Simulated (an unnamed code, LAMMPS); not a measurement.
# Molecular dynamics of amorphous carbon (123 atoms), part 2 of 2

Wanted: a short trajectory of amorphous carbon (123 atoms) with its pair distributions.

unnamed code; Kohn-Sham DFT, revPBE, PAW (set soft_2), plane waves.

The cell: 123 C. The quench rate of 120 K/ps is orders of magnitude faster than experiment. The starting topology of bonds comes from the classical model. Only the Γ point is sampled, in a cell whose shortest periodic width is 11 Å.

So far. Step 3 (Dynamics started at 900 K): Over the second half of 129 fs the temperature averages 1094 K with swings of 89 K r.m.s. The conserved energy stays within 0.30 meV/atom, peak to peak. The atoms reach a mean square displacement of 0.30 Å² at the end; the farthest move is 1.94 Å. The mean temperature of 1094 K lies well off the 900 K of the input, so the thermostat hasn't yet brought the run to equilibrium.

**4. Local order late in the run**

The g(r) is a mean over the second half; what follows it is taken at the last frame.

Density 1.77 g/cm³, 11.25 Å³ an atom.

Mean of 14 frames. Pair distribution function in bins of 0.1 Å:

| r (Å) | total |
| --- | --- |
| 1.15 | 0.02 |
| 1.25 | 0.36 |
| 1.35 | 3.00 |
| 1.45 | 5.38 |
| 1.55 | 2.72 |
| 1.65 | 0.72 |
| 1.75 | 0.15 |
| 1.85 | 0.04 |
| 1.95 | 0.03 |
| 2.05 | 0.06 |
| 2.15 | 0.15 |
| 2.25 | 0.40 |
| 2.35 | 1.23 |
| 2.45 | 2.07 |
| 2.55 | 2.02 |
| 2.65 | 1.54 |
| 2.75 | 1.10 |
| 2.85 | 0.84 |
| 2.95 | 0.69 |
| 3.05 | 0.64 |
| 3.15 | 0.70 |
| 3.25 | 0.67 |
| 3.35 | 0.66 |
| 3.45 | 0.82 |
| 3.55 | 0.91 |
| 3.65 | 1.17 |
| 3.75 | 1.19 |
| 3.85 | 1.11 |
| 3.95 | 1.01 |
| 4.05 | 0.91 |
| 4.15 | 0.93 |
| 4.25 | 0.88 |
| 4.35 | 0.91 |
| 4.45 | 0.91 |
| 4.55 | 0.98 |
| 4.65 | 1.06 |
| 4.75 | 1.05 |
| 4.85 | 1.09 |
| 4.95 | 1.11 |
| 5.05 | 1.01 |
| 5.15 | 1.01 |
| 5.25 | 1.00 |
| 5.35 | 0.91 |
| 5.45 | 1.01 |

Bonds by pair of elements; cutoffs follow the first minimum of g(r), held within bounds set by covalent radii, and pairs that aren't listed don't count as bonded:

| pair A-B | cutoff (Å) | bonds | mean length (Å) | spread (Å) | shortest (Å) | B about A | A about B |
| --- | --- | --- | --- | --- | --- | --- | --- |
| C-C | 1.85 | 184 | 1.48 | 0.103 | 1.23 | 2.99 | 2.99 |

How many atoms have how many bonded neighbours:

| element | mean | 2 | 3 | 4 |
| --- | --- | --- | --- | --- |
| C | 2.99 | 14 | 96 | 13 |

Bond angles, per cent of each kind in bins of 5°:

| angle (°) | C-C-C |
| --- | --- |
| 45–50 | 0.5 |
| 50–55 | 0.3 |
| 55–60 | 0.5 |
| 60–65 | 1.1 |
| 65–70 | 0.5 |
| 70–75 | 0.5 |
| 75–80 | 0.3 |
| 80–85 | 0.3 |
| 85–90 | 0.5 |
| 90–95 | 1.3 |
| 95–100 | 2.9 |
| 100–105 | 4.0 |
| 105–110 | 8.9 |
| 110–115 | 15.5 |
| 115–120 | 18.9 |
| 120–125 | 17.9 |
| 125–130 | 8.9 |
| 130–135 | 5.5 |
| 135–140 | 5.8 |
| 140–145 | 1.6 |
| 145–150 | 0.8 |
| 150–155 | 0.5 |
| 155–160 | 0.5 |
| 160–165 | 0.3 |
| 165–170 | 1.3 |
| 170–175 | 0.8 |

Bond angles (no mean is given where the spread exceeds 20°):

| angle | count | mean (°) | spread (°) |
| --- | --- | --- | --- |
| C-C-C | 380 | 118 | 17.4 |

Bond length by coordination (bonds to H left out):

| element | coordination | atoms | mean bond length (Å) |
| --- | --- | --- | --- |
| C | 2 | 14 | 1.35 |
| C | 3 | 96 | 1.47 |
| C | 4 | 13 | 1.59 |

Rings of the network by King's shortest-path rule, up to 12 atoms, one path for each pair of neighbours; H, halogens, alkali and alkaline-earth atoms are left out, and the last column divides by all other atoms, bonded or not:

| ring size (atoms) | rings | per network atom |
| --- | --- | --- |
| 3 | 4 | 0.033 |
| 4 | 2 | 0.016 |
| 5 | 5 | 0.041 |
| 6 | 18 | 0.146 |
| 7 | 17 | 0.138 |
| 8 | 7 | 0.057 |
| 9 | 11 | 0.089 |
| 10 | 12 | 0.098 |
| 11 | 9 | 0.073 |
| 12 | 6 | 0.049 |

By these cutoffs 78 % of C atoms have 3 bonded neighbours. The C-C-C angle averages 118° with a spread of 17°. Read as hybridisation, 11 % of the carbon is sp3 and 78 % sp2. Bonds at C atoms with 2 neighbours average 1.35 Å, against 1.59 Å at those with 4. Rings of 6 atoms are the most common (20 % of those counted); sizes run from 3 to 12, where the search stops.

**5. Single point at the last frame**

The last frame is solved once more, with the analyses that the dynamics left out.

input.yaml

```yaml
crystal:
  lattice:
    - [11.1432, 0.0, 0.0]
    - [0.0, 11.1432, 0.0]
    - [0.0, 0.0, 11.1432]
  atoms:
    - { symbol: C, position: [0.23983, 0.4747, 0.54184] }
    - { symbol: C, position: [0.3912, 0.63953, 0.66947] }
    - { symbol: C, position: [0.42256, 0.01616, 0.34059] }
    - { symbol: C, position: [0.63313, 0.49105, 0.83699] }
    - { symbol: C, position: [0.16317, 0.87634, 0.18556] }
    - { symbol: C, position: [0.2269, 0.56706, 0.82124] }
    - { symbol: C, position: [0.04224, 0.41219, 0.47761] }
    - { symbol: C, position: [0.12202, 0.83987, 0.46868] }
    - { symbol: C, position: [0.41579, 0.56933, 0.07318] }
    - { symbol: C, position: [0.73875, 0.94797, 0.58285] }
    - { symbol: C, position: [0.10635, 0.89751, 0.58772] }
    - { symbol: C, position: [0.69075, 0.70454, 0.05602] }
    - { symbol: C, position: [0.96633, 0.54455, 0.05709] }
    - { symbol: C, position: [0.20321, 0.31342, 0.86783] }
    - { symbol: C, position: [0.4181, 0.11009, 0.54292] }
    - { symbol: C, position: [0.8177, 0.68515, 0.52439] }
    - { symbol: C, position: [0.34642, 0.68033, 0.11684] }
    - { symbol: C, position: [0.41967, 0.52156, 0.96453] }
    - { symbol: C, position: [0.55114, 0.60352, 0.84814] }
    - { symbol: C, position: [0.34215, 0.44064, 0.60811] }
    - { symbol: C, position: [0.6284, 0.38758, 0.92692] }
    - { symbol: C, position: [0.09724, 0.15202, 0.67395] }
    - { symbol: C, position: [0.48761, 0.05394, 0.43882] }
    - { symbol: C, position: [0.87481, 0.58011, 0.9939] }
    - { symbol: C, position: [0.69674, 0.97166, 0.91543] }
    - { symbol: C, position: [0.78275, 0.01368, 0.79518] }
    - { symbol: C, position: [0.99895, 0.22656, 0.92474] }
    - { symbol: C, position: [0.51932, 0.97018, 0.06054] }
    - { symbol: C, position: [0.28307, 0.69065, 0.47592] }
    - { symbol: C, position: [0.93871, 0.38281, 0.66775] }
    - { symbol: C, position: [0.7685, 0.64421, 0.62205] }
    - { symbol: C, position: [0.63588, 0.02893, 0.01669] }
    [... 85 atom lines left out ...]
    - { symbol: C, position: [0.05955, 0.13359, 0.15139] }
    - { symbol: C, position: [0.70502, 0.66492, 0.18478] }
    - { symbol: C, position: [0.3831, 0.97727, 0.23643] }
    - { symbol: C, position: [0.11768, 0.82708, 0.05887] }
    - { symbol: C, position: [0.1327, 0.43489, 0.17186] }
    - { symbol: C, position: [0.50735, 0.842, 0.06682] }
kpoints:
  mp_grid: { grid: [1, 1, 1] }
hamiltonian:
  xc: revpbe
scf:
  occupations: { method: gaussian, width: 0.025 }
output:
  forces: true
  stress: true
  populations: true
  dos:
    method: { smearing: { sigma: 0.1 } }
    de: 0.1
    projected: { site_lists: { C: [C] } }
  eigenvalues: true
  write_density: true
  write_potential: true
  volumetric_format: npy
```

On the command line:

```sh
> dft run input.yaml --threads 4 --pin off --max-ram 8192MiB --backend cpu --events-out ev --progress --plain --runs-dir out
```

Numbers of over 12 decimals in the logs are rounded to 6 here.

The program printed:

```text
[...]
Crystal: 123 atoms, lattice volume = 1383.661 Å³
Basis set: ecut = 420 eV, 27081 PW (Γ), exchange–correlation on 150×150×150 points (8 copies of the dense FFT grid, shifted against one another)
Bands: 369, of which v1, the nominal top of the filled ones, is band 246 counted from 1 (245 counted from 0)
Symmetry: 1 space group operations
[...]
k-points: 1
[...]
SCF iter   1: F=—  HF=-30866.161383 eV  |F-HF|=—  |Δ(HF+E_count)|=         —  Δρ=1.50e-2  dr2=7.97e0  ethr=1.77e-3  ⟨swp⟩=6.0  Hψ=1630  notcnv=0  defer=81
[...]
SCF iter  17: F=-30865.407525 eV  HF=-30865.407526 eV  |F-HF|=3.43e-8  |Δ(HF+E_count)|=   9.31e-9  Δρ=1.57e-6  dr2=5.17e-8  ethr=2.03e-11  ⟨swp⟩=23.0  Hψ=3584  notcnv=0
SCF 1 converged in 17 iterations: F = -30865.407525 eV  dr2 = 5.17e-8
[...]
WARN: The input density's exchange-correlation potential varies sharply where the density is thin. Do not read a vacuum level from v_tot or v_xc, or from such a field of the output density. On a cell that repeats whose density bears no net charge and no dipole along the vacuum's axis use v_es (v_loc + v_h of the components); [...]
SCF converged after 17 iterations
Free energy (F): -30865.407525 eV
[...]
Internal energy: -30865.391495 eV  (E = F + TS)
E sigma→0 (E₀):  -30865.399510 eV
Entropy (-TS):   -0.016030 eV (-0.130 meV/atom)
Fermi energy:    4.460444 eV
[...]
--- Forces (eV/Å), atoms counted from 1 ---
  atom   1  C     -1.74918937    -1.32794673    -0.03240985
  atom   2  C     -0.06095969    -0.82985531    -3.39579448
  atom   3  C      1.67509342     0.52711245     2.90143936
  atom   4  C     -2.74435963    -1.17051022    -1.71471978
  atom   5  C      0.95447944     1.00213516     1.76654917
  atom   6  C     -1.02432566    -1.71941845    -0.52903838
  atom   7  C      2.25376412     0.26433605     0.93814573
  atom   8  C      1.89916568     0.06535998    -2.29709522
  atom   9  C     -1.60262520     2.46928905     4.10019971
  atom  10  C     -0.20013938    -0.14057227     0.76825453
  atom  11  C     -0.83802983    -0.83239332     1.43351444
  atom  12  C      2.59148646    -1.10194675    -1.65798387
  atom  13  C      2.25588615    -0.77777429     0.43391106
  atom  14  C      3.62556423     2.79961010    -1.64399037
[...]
atom 122  C     -0.83589208     0.88264804     0.68627708
  atom 123  C      1.32139481     0.58990443    -1.35255621
  max |Σ_I F_I| component: 8.44e-5 eV/Å
--- Stress (GPa, compression-positive) ---
       -0.799237      -2.160664       3.365763
       -2.160664      -4.174815       1.750836
        3.365764       1.750836      -8.276209
  P = ⅓ Tr σ = -4.4168 GPa (-44.168 kbar)
--- Band table (eV) ---
[...]
--- Löwdin populations: 123 sites ---
  site symbol       q [e]
     0      C      3.9832
     1      C      3.9449
     2      C      3.9199
[...]
122      C      3.9731
  spilling = 0.009894 (of n_electrons = 492.000000)
```

Elapsed: 27 s, on 4 threads of Arm Neoverse V2, shared host; peak memory 1.6 GiB.

The program notes that the exchange-correlation potential is rough where the density is thin.

Numbers from this run:

```
free energy                             : -30865.4075 eV
free energy per atom                    : -250.9383 eV/atom
SCF cycles                              : 17
pressure                                : -4.417 GPa
r.m.s. force component                  : 1.614 eV/Å
longest force                           : 7.072 eV/Å
Fermi energy                            : 4.46 eV
levels partly filled by over 2 per cent : 2
spilling of the projection              : 0.009894
```

Neighbours are counted within 1.85 Å (C-C), the cutoffs taken from the dynamics.

Length of the force by element and coordination:

| element | coordination | atoms | mean length of the force (eV/Å) | spread | least | most |
| --- | --- | --- | --- | --- | --- | --- |
| C | all | 123 | 2.49 | 1.27 | 0.365 | 7.07 |
| C | 2 | 14 | 2.36 | 1.66 | 0.372 | 6.48 |
| C | 3 | 96 | 2.38 | 1.09 | 0.365 | 5.86 |
| C | 4 | 13 | 3.49 | 1.51 | 1.55 | 7.07 |

The mean of these charges, 0.040 e, is only the charge that the projection spills.

Löwdin charges by element and coordination (they lack the spilled electrons, 0.040 e an atom on average):

| element | coordination | atoms | mean charge (e) | spread | least | most |
| --- | --- | --- | --- | --- | --- | --- |
| C | all | 123 | 0.0396 | 0.0295 | -0.0635 | 0.120 |
| C | 2 | 14 | 0.0522 | 0.0493 | -0.0635 | 0.120 |
| C | 3 | 96 | 0.0365 | 0.0254 | -0.0372 | 0.0926 |
| C | 4 | 13 | 0.0489 | 0.0229 | 0.0073 | 0.0851 |

Density of states as counts of states in windows of 1 eV (from the Fermi level), total and the larger projections:

| from (eV) | to (eV) | total | C p | C s |
| --- | --- | --- | --- | --- |
| -10 | -9 | 21.2 | 16.8 | 4.2 |
| -9 | -8 | 33.2 | 28.7 | 4.1 |
| -8 | -7 | 39.6 | 36.0 | 3.2 |
| -7 | -6 | 36.5 | 34.0 | 2.1 |
| -6 | -5 | 32.6 | 30.7 | 1.6 |
| -5 | -4 | 32.5 | 30.6 | 1.6 |
| -4 | -3 | 32.8 | 31.2 | 1.4 |
| -3 | -2 | 32.0 | 30.5 | 1.3 |
| -2 | -1 | 29.0 | 27.5 | 1.3 |
| -1 | 0 | 20.8 | 19.6 | 1.0 |
| 0 | 1 | 16.9 | 15.8 | 0.9 |
| 1 | 2 | 22.7 | 20.7 | 1.5 |
| 2 | 3 | 25.2 | 22.5 | 1.8 |
| 3 | 4 | 27.0 | 23.2 | 2.4 |
| 4 | 5 | 24.9 | 19.1 | 3.1 |

Between -20 and -10 eV lie 181 more states.

The levels nearest the highest filled one (over half full), pooled over k-points and spins:

| level less the highest filled one (eV) | occupation |
| --- | --- |
| -0.442 | 2 |
| -0.250 | 2 |
| -0.210 | 2 |
| -0.167 | 2 |
| -0.0313 | 2.00 |
| 0 | 1.72 |
| 0.0383 | 0.28 |
| 0.0748 | 0.002 |
| 0.296 | 0 |
| 0.385 | 0 |
| 0.500 | 0 |
| 0.693 | 0 |

Electrostatic potential energy in the ab plane at fractional z = 0.061, with atoms of C within 0.2 Å of it. With pseudopotentials it is smooth inside the atoms' cores, unlike the true potential.

Ten even steps from '_' (-55 eV) to '@' (9 eV), each cell a mean:
```
@@@@@@@@@@@@@@@@@@@@@@@@@@@@**____::##%%%%@@@@@@@@@@@@@@@@@@@@
@@@@@@@@@@@@@@@@@@@@@@@@@@@@%%==--++%%@@@@@@@@@@@@@@@@@@@@@@@@
@@@@%%****%%@@@@@@@@@@@@@@@@##====##@@@@@@@@@@@@@@@@@@@@@@@@@@
@@%%==____++@@@@@@@@@@@@%%%%==____==%%%%@@@@@@@@@@@@@@@@@@@@@@
@@%%++....**@@@@@@@@@@%%####**----**####%%@@@@@@@@@@@@@@@@@@@@
@@@@%%**++##@@@@@@@@@@%%####%%%%%%%%%%####**##%%@@@@@@@@@@@@@@
@@@@##::__--%%@@@@@@%%##%%@@@@@@@@@@@@%%--__..**@@@@@@@@@@@@@@
@@@@##::__--%%@@@@%%****%%@@@@@@@@@@@@%%==..::##@@@@@@@@@@@@@@
@@%%##****%%@@@@@@@@%%######%%@@@@@@@@@@%%##%%@@@@@@@@@@@@@@@@
####====##@@@@@@@@@@@@**::..++%%@@@@@@@@@@@@@@@@@@@@%%%%##++==
--######%%@@@@@@@@@@@@**..__==%%@@@@@@@@@@@@@@@@@@@@%%%%++____
++%%@@@@@@@@@@@@@@@@@@%%****##@@@@@@@@@@@@@@@@@@@@@@@@@@##::..
%%@@@@@@@@@@@@@@@@@@@@@@@@@@@@@@@@@@@@@@@@@@@@@@@@@@@@@@@@%%%%
@@@@@@@@@@@@@@@@@@@@@@@@@@@@@@@@@@@@@@@@@@@@@@@@@@@@@@@@@@@@@@
@@@@@@@@@@@@@@@@@@@@@@@@@@@@@@@@@@@@@@@@@@@@@@@@@@@@@@@@@@@@@@
@@@@@@@@@@@@@@@@@@@@@@@@@@@@@@@@@@@@@@@@@@@@@@@@@@@@@@@@@@@@@@
@@@@@@@@@@@@@@@@@@%%@@@@@@@@@@@@@@@@@@@@@@@@%%%%@@@@@@@@@@@@@@
@@@@@@@@@@@@@@%%++--++%%@@@@%%##**%%@@@@@@%%++--**%%@@@@@@%%%%
++%%@@@@@@%%%%##..__..**######::::**%%****##::__--**++####--..
--%%@@@@@@@@%%%%++--==++::::**++++##++....****++**==::++**..__
##%%@@@@@@@@@@@@@@%%%%==____++%%%%%%**::::**%%@@%%##**##%%**++
@@@@@@@@@@@@@@@@@@@@@@%%****%%@@@@@@%%####%%@@@@@@@@@@@@@@@@@@
@@@@@@@@@@@@@@@@@@@@@@@@%%%%%%%%%%%%##++++%%@@@@@@@@@@@@@@@@@@
@@@@@@@@@@@@@@@@@@@@@@@@%%%%##==--++##====##@@@@@@@@@@@@@@@@@@
```
Columns run along a (11.1 Å; values clipped at the 3rd and 97th percentile), rows up along b (11.1 Å). Atoms in or near the plane, at fractional coordinates: C at (0.42, 0.57), C at (0.69, 0.70), C at (0.97, 0.54), C at (0.52, 0.97), C at (0.13, 0.70), C at (0.41, 0.15), C at (0.97, 0.19), C at (0.30, 0.22), C at (0.12, 0.83), C at (0.51, 0.84).

Valence density in the ab plane at fractional z = 0.061, with atoms of C within 0.2 Å of it. It is the smooth field of the valence electrons, not physical close to the nuclei.

Ten even steps from '0' (0.0 e/Å³) to '9' (1.9 e/Å³), each cell a mean:
```
0000000000000258985321000000000
0000000000000138962100000000000
0023320000000148952000000000000
0158841000012369963210000000000
0259951000124567764432100000000
0148951000234322223566410000000
0148962111343100001489731000000
0149962112443100000258741000000
1258731001355321000123321011111
5566410000258862100000000124565
8544210000149973100000000124799
5211100000024531000000000012478
2100000000001100000000000000123
0000000000000000000000000000001
0000000000000000000000000000000
0000000001000001110000000000000
0000000122210012210001221000000
1000012357521124431113565311122
5200123589964457764457899854577
6310112357898887567887657877788
4211000112368863224774212444445
1110000000135531012552100011111
0000000000013432223553100000000
0000000000012357766652100000000
```
Columns run along a (11.1 Å), rows up along b (11.1 Å). Atoms in or near the plane, at fractional coordinates: C at (0.42, 0.57), C at (0.69, 0.70), C at (0.97, 0.54), C at (0.52, 0.97), C at (0.13, 0.70), C at (0.41, 0.15), C at (0.97, 0.19), C at (0.30, 0.22), C at (0.12, 0.83), C at (0.51, 0.84).

Löwdin charges run from -0.06 to +0.12 e, about a mean that is the spilled charge alone. Within 0.4 eV of the Fermi level the largest share is C p (95 % of the projected weight).

A closer look about C85, which has 2 bonded neighbours where the commonest count for C is 3: 11 atoms, nearest first, numbered in the order of the input, with positions taken from that point.

| atom | x | y | z | distance (Å) | bonds | Löwdin charge (e) | Fx | Fy | Fz (eV/Å) |
| --- | --- | --- | --- | --- | --- | --- | --- | --- | --- |
| C85 | 0.00 | 0.00 | 0.00 | 0.00 | 2 | 0.10 | -0.98 | 2.55 | -0.66 |
| C39 | 0.19 | -1.19 | -0.51 | 1.31 | 3 | 0.02 | -1.78 | -2.27 | -0.33 |
| C122 | -0.43 | 1.29 | -0.11 | 1.36 | 3 | 0.00 | -0.84 | 0.88 | 0.69 |
| C96 | 1.42 | -1.10 | -1.38 | 2.26 | 3 | 0.06 | -0.07 | -0.86 | -0.65 |
| C118 | -1.25 | -2.07 | -0.33 | 2.44 | 3 | -0.01 | -1.57 | 1.18 | -1.39 |
| C86 | -2.05 | 1.56 | -0.25 | 2.59 | 4 | 0.01 | -0.59 | -0.59 | 1.71 |
| C61 | 0.24 | 2.53 | 0.54 | 2.59 | 3 | 0.01 | -0.08 | 0.48 | -0.92 |
| C102 | 1.46 | -0.11 | -2.46 | 2.86 | 3 | 0.03 | -2.67 | -0.21 | 0.34 |
| C93 | -2.28 | -1.46 | -1.20 | 2.96 | 3 | 0.02 | 1.90 | -0.64 | -1.17 |
| C63 | -1.21 | 1.80 | 2.17 | 3.07 | 3 | 0.05 | 2.23 | -1.55 | 3.49 |
| C33 | 0.04 | 2.47 | 1.88 | 3.11 | 3 | 0.04 | -1.00 | -0.53 | 0.75 |

The column of bonds counts only the pairs C-C within 1.85 Å; other neighbours, such as metal atoms beside each other in a compound, aren't counted, and periodic images can show an atom twice.

**6. What came out**

```yaml
mean_temperature_second_half: 1094 K
temperature_swing_second_half: 89.3 K
mean_pressure_second_half: -2.017 GPa
slope_of_the_conserved_energy_against_time_by_least_squares: -0.3866 meV/atom/ps
free_energy_per_atom: -250.9383 eV/atom
pressure: -4.417 GPa
r_m_s_force_component: 1.614 eV/Å
wall_time_of_the_2_dft_runs: 21 min
```

**Reading.** Over the second half of 129 fs the temperature averages 1094 K with swings of 89 K r.m.s. The conserved energy stays within 0.30 meV/atom, peak to peak. The mean temperature of 1094 K lies well off the 900 K of the input, so the thermostat hasn't yet brought the run to equilibrium. The count of bonds goes from 179 in the first frame to 184 in the last, by one set of cutoffs: 3 pairs passed out of them and 8 came within. The run spans 0.13 ps, too short for its means to be equilibrium values. With the cutoffs above, 78 % of C atoms have 3 bonded neighbours. Read as hybridisation, 11 % of the carbon is sp3 and 78 % sp2.

Counting bands leaves a spacing of only 0.038 eV (at Γ alone), which the smearing bridges: 2 levels are partly filled by over 2 %, so a gap, if any, is small at this level.

Caveats: The network of bonds at the start is that of the classical potential that made the cell; in DFT 3 of its 179 bonded pairs passed out of the cutoffs and 8 came within them. The stress is far from hydrostatic: its diagonal is -0.8, -4.2, -8.3 GPa, compression counted positive. The pressure of -4.4 GPa is that of one thermal frame at a volume set beforehand, without the kinetic term.

[Logs are printed without paths, hosts, clocks, repeated set-up lines and the standing remarks that a program may print on its own settings, such as how far it seeks lower states.]

[Hosts, paths, dates, database ids (printed as entryN), source tags and the programs' standing remarks are cut or masked in the printed files.]
